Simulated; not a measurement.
# Al(111) / 1 layer Pd(111) / Al(111): resistance against film thickness

Wanted: interface resistance and thickness dependence for Al(111) / 1 layer Pd(111) / Al(111).

Program: an electronic-structure code. Level of theory: plane-wave DFT, PBE, PAW files; ballistic transport by layer matching (Landauer), zero bias. Results are calculated unless marked as measured.

**1. The structure**

The cell holds 9 atoms: 8 Al and 1 Pd. Its edges and angles: a = 2.862 Å, b = 2.862 Å, c = 20.770 Å, α = 90.0°, β = 90.0°, γ = 120.0°. It derives from Al and Pd. Regions: lead, 8 atoms (8 Al); films, 1 atom (1 Pd). The structure is stacked along c, and the current runs across the ab planes.

**2. With 1 layer**

The film is laid into the lead at the lead's in-plane lattice, and the cell closes on the lead's own image. The mesh across the current, 30×30, is finer than the density's, because channels open and close sharply across the zone. Energies from -1 to 1 eV in steps of 0.036 eV cover the slope of the Fermi function at 300 K, so the program can form a conductance.

The input, input.yaml:

```yaml
crystal:
  lattice:
    - [2.862347037, 0.0, 0.0]
    - [-1.4311735185, 2.4788652485, 0.0]
    - [0.0, 0.0, 20.7704758502]
  atoms:
    - { symbol: Al, position: [0.0, 0.0, 0.0562600632] }
    - { symbol: Al, position: [0.3333333333, 0.6666666667, 0.1687801897] }
    - { symbol: Al, position: [0.6666666667, 0.3333333333, 0.2813003161] }
    - { symbol: Al, position: [0.0, 0.0, 0.3938204426] }
    - { symbol: Pd, position: [0.3333333333, 0.6666666667, 0.5] }
    - { symbol: Al, position: [0.6666666667, 0.3333333333, 0.6061795574] }
    - { symbol: Al, position: [0.0, 0.0, 0.7186996839] }
    - { symbol: Al, position: [0.3333333333, 0.6666666667, 0.8312198103] }
    - { symbol: Al, position: [0.6666666667, 0.3333333333, 0.9437399368] }
kpoints:
  mp_grid: { grid: [15, 15, 2] }
hamiltonian:
  xc: pbe
scf:
  occupations: { method: fermi_dirac, width: 0.1 }
output:
  transmission: { leads: [[0, 1]], kmesh: [30, 30], e_range: [-1.0, 1.0], de: 0.036 }
  write_potential: true
  write_density: true
  volumetric_format: npy
  elf: true
```

Launch:

```
$ dft run input.yaml --threads 4 --pin off --max-ram 8192MiB --backend cpu --events-out ev --progress --plain --runs-dir out
```

Numbers of over 12 decimals in the logs are rounded to 6 here.

What it wrote:

```text
Engine: dft, aarch64-unknown-linux-gnu
Pseudopotentials: kind: paw
Pseudopotential: Al, paw, valence charge 3, recommended cutoff 420 eV (normal), Al.paw
Pseudopotential: Pd, paw, valence charge 18, recommended cutoff 420 eV (normal), Pd.paw
Functional definition: PBE
  parameter kappa = 0.804
  parameter beta = 0.066725
  exchange = pbe_x(kappa = kappa, mu = beta*pi^2/3)
  correlation = pbe_c(beta = beta)
Crystal: 9 atoms, lattice volume = 147.374 Å³
Basis set: ecut = 420 eV, 2901 PW (Γ)
Bands: 30, of which v1, the nominal top of the filled ones, is band 21 counted from 1 (20 counted from 0)
Symmetry: 12 space group operations
Space group: P-3m1 (ITA 164), of the structure as read, at distance tolerance 5.3e-5 Å
k-points: 54 of 450
Non-local potential: Al, projectors of the file, l = 0: 2, l = 1: 2, l = 2: 1
Non-local potential: Pd, projectors of the file, l = 0: 2, l = 1: 2, l = 2: 2, l = 3: 1
PAW form: soft (Blöchl's): semilocal exchange-correlation on the pseudo side does not see the compensation charge
PAW one-centre angular grid: Al, 110 points (default); XC on 64 Gauss nodes
PAW one-centre angular grid: Pd, 590 points (default); XC on 64 Gauss nodes
Initial density: superposition of atomic densities (neutral atoms: chi_scale 0, normalization atom), corrected by the library's trained network
Initial wavefunctions: pseudopotential atomic-orbital guess
Functional: x = pbe(κ = 0.804, μ = 0.219515), c = pbe(β = 0.066725)
SCF iter   1: F=—  HF=-11274.217689 eV  |F-HF|=—  |Δ(HF+E_count)|=         —  Δρ=2.34e-3  dr2=2.07e-1  ethr=1.77e-3  ⟨swp⟩=6.9  Hψ=8124  notcnv=0  defer=6
preconditioner: auto → Kerker (q_TF=auto, 2.213 Å⁻¹)  [metal: Δε(μ)=0.042 eV  Ē_g=6.984 eV  σ=0.100 eV  W_gap=0.10  n_scr=14 (ndim 8)  ℏωp=17.8 eV  f_vac=0.000  D(μ)=3.16/eV (n_scr^D=12)]
SCF iter   2: F=—  HF=-11274.215501 eV  |F-HF|=—  |Δ(HF+E_count)|=   2.19e-3  Δρ=1.15e-3  dr2=9.14e-2  ethr=4.94e-4  ⟨swp⟩=1.0  Hψ=2052  notcnv=0  defer=7
SCF iter   3: F=—  HF=-11274.213445 eV  |F-HF|=—  |Δ(HF+E_count)|=   2.06e-3  Δρ=8.77e-4  dr2=4.36e-3  ethr=2.18e-4  ⟨swp⟩=1.0  Hψ=1570  notcnv=0  defer=7
SCF iter   4: F=—  HF=-11274.213214 eV  |F-HF|=—  |Δ(HF+E_count)|=   2.32e-4  Δρ=1.65e-4  dr2=1.13e-4  ethr=1.04e-5  ⟨swp⟩=1.0  Hψ=1570  notcnv=0  defer=7
SCF iter   5: F=—  HF=-11274.213196 eV  |F-HF|=—  |Δ(HF+E_count)|=   1.78e-5  Δρ=3.79e-5  dr2=2.88e-5  ethr=2.69e-7  ⟨swp⟩=1.4  Hψ=1820  notcnv=0  defer=7
SCF iter   6: F=—  HF=-11274.213194 eV  |F-HF|=—  |Δ(HF+E_count)|=   1.32e-6  Δρ=1.34e-5  dr2=4.09e-7  ethr=6.85e-8  ⟨swp⟩=1.0  Hψ=1578  notcnv=0  defer=7
SCF iter   7: F=-11274.213194 eV  HF=-11274.213194 eV  |F-HF|=2.29e-8  |Δ(HF+E_count)|=   9.16e-8  Δρ=1.78e-6  dr2=2.57e-8  ethr=2.38e-10  ⟨swp⟩=6.7  Hψ=5085  notcnv=0
SCF 1 converged in 7 iterations: F = -11274.213194 eV  dr2 = 2.57e-8
  greatest PAW one-centre occupation: 0.999 electrons in one spin orbital (limit 2), on the Pd atom at site 4 (counted from 0), in its partial waves of l = 0
transmission: 246 of 2457 steps passed
transmission: 497 of 2457 steps passed
[...]
transmission: 2457 of 2457 steps passed
SCF converged after 7 iterations
Free energy (F): -11274.213194 eV
Harris-Foulkes:  -11274.213194 eV  (|F-HF|=2.29e-8)
Internal energy: -11274.102717 eV  (E = F + TS)
E sigma→0 (E₀):  -11274.157955 eV
Entropy (-TS):   -0.110478 eV (-12.275 meV/atom)
Fermi energy:    9.136195 eV
--- Per-component energies (eV) ---
  E_band       = -224.661727
  E_kinetic    = 695.123902
  E_local      = -10847.454522  (includes V_loc(G=0)·N_el)
  E_nonlocal   = 298.557059
  E_hartree    = 5215.530821
  E_xc         = -486.524168
  E_vxc        = -443.313828  (∫ρ·V_xc dr)
  E_paw        = -7488.748949  (= ΣΔE_a)
  E_vpaw       = -358.616959  (= ΣTr[D̂ρ^β])
  E_aug_tail   = 0.000172  (compensation charges beyond the density's cutoff)
  E_ewald      = 1339.412970
  E_smearing   = -0.110478  (= −TS)
  E_closure    = 0.000000  (closes the sum)
  Σ components = -11274.213194   (vs F -11274.213194, Δ=0.00e0)
--- Band table (eV; the first three rows and the last of 54) ---
  k-point 0: bands = [... 17 lower, 7.2599, 7.2599, 7.6448, 10.3550, 11.2268, 14.4541, 15.3112, 18.7610, ... 5 higher]
  k-point 1: bands = [... 17 lower, 7.2599, 7.2599, 8.4732, 9.3625, 12.3555, 13.2157, 16.6154, 17.4867, ... 5 higher]
  k-point 2: bands = [... 17 lower, 7.2377, 7.3485, 7.7286, 10.4871, 11.3068, 14.5545, 15.3713, 17.8283, ... 5 higher]
  k-point 53: bands = [... 17 lower, 6.8429, 7.3068, 7.3068, 7.4895, 7.9398, 7.9398, 8.0849, 9.2541, ... 5 higher]
--- Transmission ---
  basis      : 61 plane waves across, 27 finite elements along
  points     : 91, standing for a mesh of 30 x 30
  filling    : by the input's occupations and mesh, since the crystals that have channels conduct as metals do. If one of these is a semiconductor, that mesh has misplaced its level
  energies   : 56 from -1.000000 to 0.980000 eV about the Fermi level, 0.036000 eV apart; the leads are filled to 0.000000 eV, and channels, transmission and decay are at 0.008000 eV
  crystal 0  : Al1, at the sites [0, 1], period 2.3371 Å, over 18.70 Å; its Hamiltonian steps by up to 6.7 meV
    offset         : up to 0.0000 Å between an atom of the period and one for which it stands
    filled         : 18.0 meV over the level at which it is neutral
    channels       : 1.354444e0 a spin
    conductance    : 1.4772e15 S/m² at 300 K; may be off by some 0.0 % by where its bands' edges are placed, 3.8 % from the k-mesh, 0.3 % from the distance to neutral
    slowest decay  : 0.0649 /Å at (0.3000, 0.3000)
  junction   : crystal 0 to crystal 0, 0.70 to 19.13 Å
    transmission   : 8.849980e-1 a spin
    conductance    : 9.6135e14 S/m² at 300 K (9.9110e14 on every other point, 9.6067e14 on every other energy)
    error estimate : 0.1 % from the energy spacing and 0.0 % from band edges of the leads and from resonances (wavevectors taken as independent; lower de), 3.0 % from the k-mesh, 1.2 % from the steps of its leads' Hamiltonians or their offsets (lay more layers), 0.4 % from the distance to neutral
    resistance     : 3.6327e-4 Ω µm² beyond half of each lead's own
```

It took 46 s on 4 threads of Arm Neoverse V2, shared host; peak memory 0.53 GiB; 2.9 min of CPU time.

The column dr2 measures how far the density is from self-consistency, as an energy; F and HF (Harris–Foulkes) agree once it is small.

This step gave:

* free energy: -11274.2132 eV
* energy at zero smearing: -11274.1580 eV
* Fermi energy: 9.136 eV
* cell area: 7.095 Å²
* step of the lead's potential: 6.7 meV
* ballistic conductance of the lead: 1.48e15 S/m²
* estimated errors of the lead's conductance: 0, 3.8, 0.3 % (band edges, k-mesh, distance from neutral)
* lead conductance per cell: 1.353 G₀
* conductance of the junction: 9.61e14 S/m²
* junction conductance per cell: 0.8804 G₀
* estimated errors of the junction's conductance: 0.1, 0, 3, 1.2, 0.4 % (energy step, band edges, k-mesh, leads' steps, distance from neutral)
* area resistance that the stack adds (contact term taken off, spin by spin): 0.3633 fΩ m²

Per spin. Table of transmission, zone mean by energy, zero at the Fermi level:

| energy (eV) | transmission, zone mean |
| --- | --- |
| -1.000 | 0.833 |
| -0.892 | 0.810 |
| -0.820 | 0.813 |
| -0.712 | 0.834 |
| -0.640 | 0.842 |
| -0.532 | 0.849 |
| -0.424 | 0.855 |
| -0.388 | 0.860 |
| -0.352 | 0.854 |
| -0.244 | 0.857 |
| -0.136 | 0.853 |
| -0.064 | 0.869 |
| 0.008 | 0.885 |
| 0.044 | 0.889 |
| 0.116 | 0.878 |
| 0.224 | 0.896 |
| 0.332 | 0.900 |
| 0.404 | 0.888 |
| 0.512 | 0.900 |
| 0.620 | 0.915 |
| 0.656 | 0.916 |
| 0.692 | 0.909 |
| 0.800 | 0.907 |
| 0.872 | 0.901 |
| 0.980 | 0.888 |

Per spin. Table of open channels, zone mean, lead by energy, zero at the Fermi level:

| energy (eV) | open channels, zone mean, lead |
| --- | --- |
| -1.000 | 1.25 |
| -0.928 | 1.25 |
| -0.856 | 1.28 |
| -0.784 | 1.25 |
| -0.712 | 1.27 |
| -0.676 | 1.28 |
| -0.604 | 1.28 |
| -0.532 | 1.25 |
| -0.460 | 1.24 |
| -0.388 | 1.26 |
| -0.316 | 1.31 |
| -0.244 | 1.30 |
| -0.172 | 1.25 |
| -0.100 | 1.33 |
| -0.028 | 1.35 |
| 0.008 | 1.35 |
| 0.080 | 1.39 |
| 0.152 | 1.39 |
| 0.224 | 1.44 |
| 0.296 | 1.44 |
| 0.368 | 1.45 |
| 0.440 | 1.45 |
| 0.512 | 1.47 |
| 0.584 | 1.51 |
| 0.656 | 1.51 |
| 0.692 | 1.47 |
| 0.764 | 1.48 |
| 0.836 | 1.51 |
| 0.908 | 1.55 |
| 0.980 | 1.55 |

Transmission over k1 and k2. At 0.0080 eV from the Fermi level.

Ten even steps from '0' (0.00) to '9' (1.49), each cell a mean:
```
974656663566565789987656566899
955666653355666658987666366678
556666555555556666657666016667
666665556666655566666665000366
665555566555555555555656433366
642556655555555556555236566665
663556655555555555666526666666
566556655554444455556655665887
856656655544444444555665665899
956665655544433334455565566679
975665555554433333445556556648
995666555555443333444555656665
999756556655544433444555655665
588846655665554444445555665566
666666653566555555555555665546
656666662255665555555555665514
666454565555555555555555555555
656200066666665555666665556666
566640066665566665555555566665
887665156678876666655445666666
999766666678996656565326666646
999856665665999988756656664889
```
Columns: k1 (b1) from -0.5 to 0.467; rows upwards: k2 (b2) from -0.5 to 0.467.

Open channels over k1 and k2. At 0.0080 eV from the Fermi level.

Values, 12 rows by 16 columns, each cell a mean:
```
1.72 1.37 1.95 1.63 1.00 1.32 1.79 1.60 1.60 1.87 2.00 2.00 1.60 1.76 2.00 2.00
1.48 1.99 1.87 1.12 1.00 1.00 1.01 1.41 1.79 1.89 1.65 1.92 1.23 0.75 1.47 2.00
1.40 1.24 1.00 1.00 1.00 1.00 1.00 1.00 1.00 1.00 1.35 1.40 1.36 1.20 1.04 1.79
1.40 1.03 1.00 1.00 1.00 1.00 1.00 1.00 1.00 1.00 1.00 1.00 1.20 1.79 2.00 2.00
1.69 1.67 1.03 1.00 1.00 1.00 1.00 1.00 1.00 1.00 1.00 1.00 1.08 1.75 1.73 2.00
1.72 1.75 1.56 1.00 1.00 1.00 1.00 1.00 1.00 1.00 1.00 1.00 1.00 1.45 1.84 1.63
2.00 1.63 1.95 1.20 1.00 1.00 1.00 1.00 1.00 1.00 1.00 1.00 1.00 1.05 1.65 1.57
1.57 2.00 1.65 1.55 1.00 1.00 1.00 1.00 1.00 1.00 1.00 1.00 1.00 1.00 1.04 1.81
1.59 1.91 1.80 1.69 1.00 1.00 1.00 1.00 1.00 1.00 1.00 1.00 1.00 1.00 1.00 1.00
1.59 1.43 0.81 0.92 1.69 1.59 1.56 1.40 1.00 1.00 1.00 1.00 1.00 1.05 1.43 1.80
1.79 2.00 1.52 0.99 1.79 1.95 1.81 1.71 1.89 1.47 1.13 1.00 1.04 1.73 1.99 1.59
2.00 2.00 1.65 1.71 1.57 1.73 1.84 1.89 1.71 1.76 1.59 1.29 1.20 1.73 1.59 1.61
```
Columns: k1 (b1) from -0.5 to 0.467; rows upwards: k2 (b2) from -0.5 to 0.467.

ELF in the ca plane at fractional y = 0.667, with atoms of Al and Pd within 0.2 Å of it. It is the smooth field of the valence electrons, not physical close to the nuclei.

Ten even steps from '0' (0.06) to '9' (0.63), each cell a mean:
```
78777999777878999987775322234777899998787779
78777999767878999987775322234776899998787779
99888888888999887898874344434688988789998888
99998312799998655689963577753689865568999973
89996010499997533478853675773589753347999950
89996020499997533478853674673488753347999950
99998201699998644689963577853589864468999972
99888878888999877899874345434689987789998888
```
Columns run along c (16.0 Å, from fractional 0.06 to 0.83 of the cell), rows up along a (2.9 Å). Atoms in or near the plane, at fractional coordinates: Al at (0.17, 0.33), Pd at (0.50, 0.33), Al at (0.83, 0.33).

Valence density in the ca plane at fractional y = 0.667, with atoms of Al and Pd within 0.2 Å of it. It is the smooth field of the valence electrons, not physical close to the nuclei.

Ten steps, logarithmic in the rise over the least value, from '0' (0 e/Å³) to '9' (13 e/Å³), each cell a mean:
```
11111111111111111111111122211111111111111111
11111111111111111111111122211111111111111111
11111111111111111111111245421111111111111111
11111101111111110111112478752111110111111111
11111000111111100011113699963111100001111110
11111000111111100011113699973111100001111110
11111100111111100111112578852111110011111110
11111111111111111111111245431111111111111111
```
Columns run along c (16.0 Å, from fractional 0.06 to 0.83 of the cell), rows up along a (2.9 Å). Atoms in or near the plane, at fractional coordinates: Al at (0.17, 0.33), Pd at (0.50, 0.33), Al at (0.83, 0.33).

Electrostatic potential energy in the ca plane at fractional y = 0.667, with atoms of Al and Pd within 0.2 Å of it. With pseudopotentials it is smooth inside the atoms' cores, unlike the true potential.

Ten even steps from '0' (-33 eV) to '9' (11 eV), each cell a mean:
```
67899989999766799876789999999876689976679999
67899999999766789876789999999876689976679999
78998767899877899987899876689987789987789987
89997555689999999998999610159998999999899875
99986687589999999999998300028999999999999856
99986687589999999999998300028999999999999856
99997565689999999999999510058999999999999865
78998767899877899987899865689987899987789987
```
Columns run along c (16.0 Å, from fractional 0.06 to 0.83 of the cell; values clipped at the 3rd and 97th percentile), rows up along a (2.9 Å). Atoms in or near the plane, at fractional coordinates: Al at (0.17, 0.33), Pd at (0.50, 0.33), Al at (0.83, 0.33).

The lead's potential steps by 6.7 meV from period to period, small in itself. The program estimates the junction's conductance to 3 % from the k-mesh, 0.4 % from the leads' distance from neutral and 1.2 % from their steps.

By hand: 1/G − 1/G_lead = 1/0.9614 − 1/1.477 = 0.363 fΩ m² with G in 10¹⁵ S/m².

**3. With 3 layers, k-mesh 15×15×1, film layers 3**

The stack now holds 3 film layers; the k-mesh follows the cell, and the energies span -0.27 to 0.27 eV.

System of this step: Al(111) / 3 layers Pd(111) / Al(111). The cell holds 11 atoms: 8 Al and 3 Pd. Its edges and angles: a = 2.862 Å, b = 2.862 Å, c = 24.973 Å, α = 86.7°, β = 93.3°, γ = 120.0°. It derives from Al and Pd. Regions: lead, 8 atoms (8 Al); films, 3 atoms (3 Pd). The structure is stacked along c, and the current runs across the ab planes.

The input, input.yaml:

```yaml
crystal:
  lattice:
    - [2.862347037, 0.0, 0.0]
    - [-1.4311735185, 2.4788652485, 0.0]
    - [-1.4311735185, 0.8262884162, 24.917882444]
  atoms:
    - { symbol: Al, position: [0.0156319902, 0.9843680098, 0.0468959707] }
    - { symbol: Al, position: [0.380229304, 0.619770696, 0.1406879121] }
    - { symbol: Al, position: [0.7448266178, 0.2551733822, 0.2344798534] }
    - { symbol: Al, position: [0.1094239316, 0.8905760684, 0.3282717948] }
    - { symbol: Pd, position: [0.4722595034, 0.5277404966, 0.4167785103] }
    - { symbol: Pd, position: [0.8333333333, 0.1666666667, 0.5] }
    - { symbol: Pd, position: [0.1944071632, 0.8055928368, 0.5832214897] }
    - { symbol: Al, position: [0.5572427351, 0.4427572649, 0.6717282052] }
    - { symbol: Al, position: [0.9218400489, 0.0781599511, 0.7655201466] }
    - { symbol: Al, position: [0.2864373626, 0.7135626374, 0.8593120879] }
    - { symbol: Al, position: [0.6510346764, 0.3489653236, 0.9531040293] }
kpoints:
  mp_grid: { grid: [15, 15, 1] }
hamiltonian:
  xc: pbe
scf:
  occupations: { method: fermi_dirac, width: 0.1 }
output:
  transmission:
    leads: [[0, 1]]
    kmesh: [30, 30]
    e_range: [-0.27, 0.27]
    de: 0.036
  write_potential: true
  write_density: true
  volumetric_format: npy
```

What it wrote:

```text
[...]
--- Transmission ---
  basis      : 61 plane waves across, 33 finite elements along
  points     : 241, standing for a mesh of 30 x 30
[...]
filled         : 22.3 meV over the level at which it is neutral
    channels       : 1.354444e0 a spin
[...]
slowest decay  : 0.0615 /Å at (0.4000, 0.3000)
  junction   : crystal 0 to crystal 0, 0.70 to 23.28 Å
    transmission   : 6.197832e-1 a spin
[...]
resistance     : 8.0590e-4 Ω µm² beyond half of each lead's own
[key lines of the parts left out:]
SCF converged after 7 iterations
Free energy (F): -25219.827518 eV
Fermi energy:    10.914506 eV
```

Elapsed: 65 s, on 4 threads; peak memory 0.74 GiB.

Numbers from this step:

```
free energy                                                                : -25219.8275 eV
energy at zero smearing                                                    : -25219.7283 eV
Fermi energy                                                               : 10.91 eV
step of the lead's potential                                               : 3.4 meV
estimated errors of the lead's conductance                                 : 0, 3.8, 0.4 % (band edges, k-mesh, distance from neutral)
conductance of the junction                                                : 6.74e14 S/m²
junction conductance per cell                                              : 0.6177 G₀
estimated errors of the junction's conductance                             : 0.1, 0, 3.4, 0.9, 0.1 % (energy step, band edges, k-mesh, leads' steps, distance from neutral)
area resistance that the stack adds (contact term taken off, spin by spin) : 0.8059 fΩ m²
```

Per spin. The transmission, zone mean by energy, zero at the Fermi level:

```
energy (eV)  transmission, zone mean
     -0.270                    0.604
     -0.234                    0.604
     -0.198                    0.592
     -0.162                    0.587
     -0.126                    0.609
     -0.090                    0.604
     -0.054                    0.615
     -0.018                    0.625
      0.018                    0.620
      0.054                    0.617
      0.090                    0.607
      0.126                    0.605
      0.162                    0.605
      0.198                    0.623
      0.234                    0.625
      0.270                    0.618
```

The conductance of the junction is 6.7e14 S/m², 30 % under the 9.6e14 S/m² of the last finished run.

(Continued in part 2 of 2.)

[Logs are printed without paths, hosts, clocks, repeated set-up lines and the standing remarks that a program may print on its own settings, such as how far it seeks lower states.]

[Hosts, paths, dates, database ids (printed as entryN), source tags and the programs' standing remarks are cut or masked in the printed files.]
